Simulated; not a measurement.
**Rh(111) / 6.0 Å vacuum / Pt(111): current against voltage**

How does Rh(111) / 6.0 Å vacuum / Pt(111) conduct as the bias rises, and where does the voltage fall?

Main program and level: unnamed code; plane-wave DFT, PBEsol, PAW files; density and current solved under bias between two reservoirs (Landauer), atoms on ideal sites; PAW set soft_1.

The cell holds 23 atoms: 12 Rh and 11 Pt. Its edges and angles: a = 2.689 Å, b = 2.689 Å, c = 68.231 Å, α = 90.0°, β = 90.0°, γ = 120.0°. It derives from Rh and Pt. Regions: left lead, 12 atoms (12 Rh); right lead, 11 atoms (11 Pt). Vacuum lies along c.

- conductance at 0 V: 5.1e12 S/m²
- current density at -1.6 V: -1.19e13 A/m²
- current density at -0.8 V: -4.41e12 A/m²
- current density at 0.8 V: 4.93e12 A/m²
- current density at 1.6 V: 1.00e13 A/m²
- voltage drop at 1.6 V: 1.60 V

**Reading.** The junction passes 1.0e13 A/m² at 1.6 V and has a conductance of 5.1e12 S/m² at 0 V. With 0.0041 G0 per surface cell the junction is in the tunnelling regime. 99.8 % of the bias falls between the cuts in the two leads at 1.6 V, the rest at the reservoirs. From 0.8 to 1.6 V in size, I/V changes by a factor of 1.0 on the positive branch (near linear) and 1.4 on the negative one (superlinear). At ±1.6 V the two directions differ by 19 % (18 % on the half mesh), too little to show a rectification. On every other k-point the current differs by up to 23 % (at -1.6 V), so the mesh isn't converged. Spin-orbit coupling is left out, which matters for Pt. Pt(111) is compressed by 3.0 % in plane to fit Rh(111), at its own atomic volume.

Q: Write an input and a launch command for the first run that leads to these results.

A: The input that was run:

The input, input.yaml:

```yaml
crystal:
  lattice:
    - [2.6891977995, 0.0, 0.0]
    - [-1.3445988998, 2.3289136102, 0.0]
    - [0.0, 0.0, 68.2309177515]
  atoms:
    - { symbol: Rh, position: [0.0, 0.0, 0.1025927868] }
    - { symbol: Rh, position: [0.3333333333, 0.6666666667, 0.1347735178] }
    - { symbol: Rh, position: [0.6666666667, 0.3333333333, 0.1669542488] }
    - { symbol: Rh, position: [0.0, 0.0, 0.1991349798] }
    - { symbol: Rh, position: [0.3333333333, 0.6666666667, 0.2313157108] }
    - { symbol: Rh, position: [0.6666666667, 0.3333333333, 0.2634964417] }
    - { symbol: Rh, position: [0.0, 0.0, 0.2956771727] }
    - { symbol: Rh, position: [0.3333333333, 0.6666666667, 0.3278579037] }
    - { symbol: Rh, position: [0.6666666667, 0.3333333333, 0.3600386347] }
    - { symbol: Rh, position: [0.0, 0.0, 0.3922193657] }
    - { symbol: Rh, position: [0.3333333333, 0.6666666667, 0.4244000966] }
    - { symbol: Rh, position: [0.6666666667, 0.3333333333, 0.4565808276] }
    - { symbol: Pt, position: [0.3333333333, 0.6666666667, 0.544517502] }
    - { symbol: Pt, position: [0.6666666667, 0.3333333333, 0.5798064732] }
    - { symbol: Pt, position: [0.0, 0.0, 0.6150954443] }
    - { symbol: Pt, position: [0.3333333333, 0.6666666667, 0.6503844154] }
    - { symbol: Pt, position: [0.6666666667, 0.3333333333, 0.6856733865] }
    - { symbol: Pt, position: [0.0, 0.0, 0.7209623576] }
    - { symbol: Pt, position: [0.3333333333, 0.6666666667, 0.7562513287] }
    - { symbol: Pt, position: [0.6666666667, 0.3333333333, 0.7915402998] }
    - { symbol: Pt, position: [0.0, 0.0, 0.8268292709] }
    - { symbol: Pt, position: [0.3333333333, 0.6666666667, 0.8621182421] }
    - { symbol: Pt, position: [0.6666666667, 0.3333333333, 0.8974072132] }
kpoints:
  mp_grid: { grid: [8, 8, 1] }
hamiltonian:
  xc: pbesol
  pseudopotentials: { kind: paw, paw: { folder: soft_1 }, xc_functional: pbe }
scf:
  occupations: { method: fermi_dirac, width: 0.1 }
  max_iter: 80
output:
  current_voltage:
    leads: [[5, 6], [16, 17]]
    bias: [0.8, -0.8, 1.6, -1.6]
    kmesh: [18, 18]
    de: 0.036
    electrode_ends: [11, 12]
  write_potential: true
  write_density: true
  volumetric_format: npy
  elf: true
```

Run with:

```bash
$ dft run input.yaml --threads 4 --pin off --max-ram 15360MiB --backend cpu --events-out ev --progress --plain --runs-dir out
```

Measured cost: 12 min on 4 threads of Arm Neoverse V2, shared host (SCF and current under bias, PBEsol, Pt11Rh12, 23 atoms, k-mesh 8×8×1, cutoff 420 eV).

[Logs are printed without paths, hosts, clocks, repeated set-up lines and the standing remarks that a program may print on its own settings, such as how far it seeks lower states.]

[Hosts, paths, dates, database ids (printed as entryN), source tags and the programs' standing remarks are cut or masked in the printed files.]
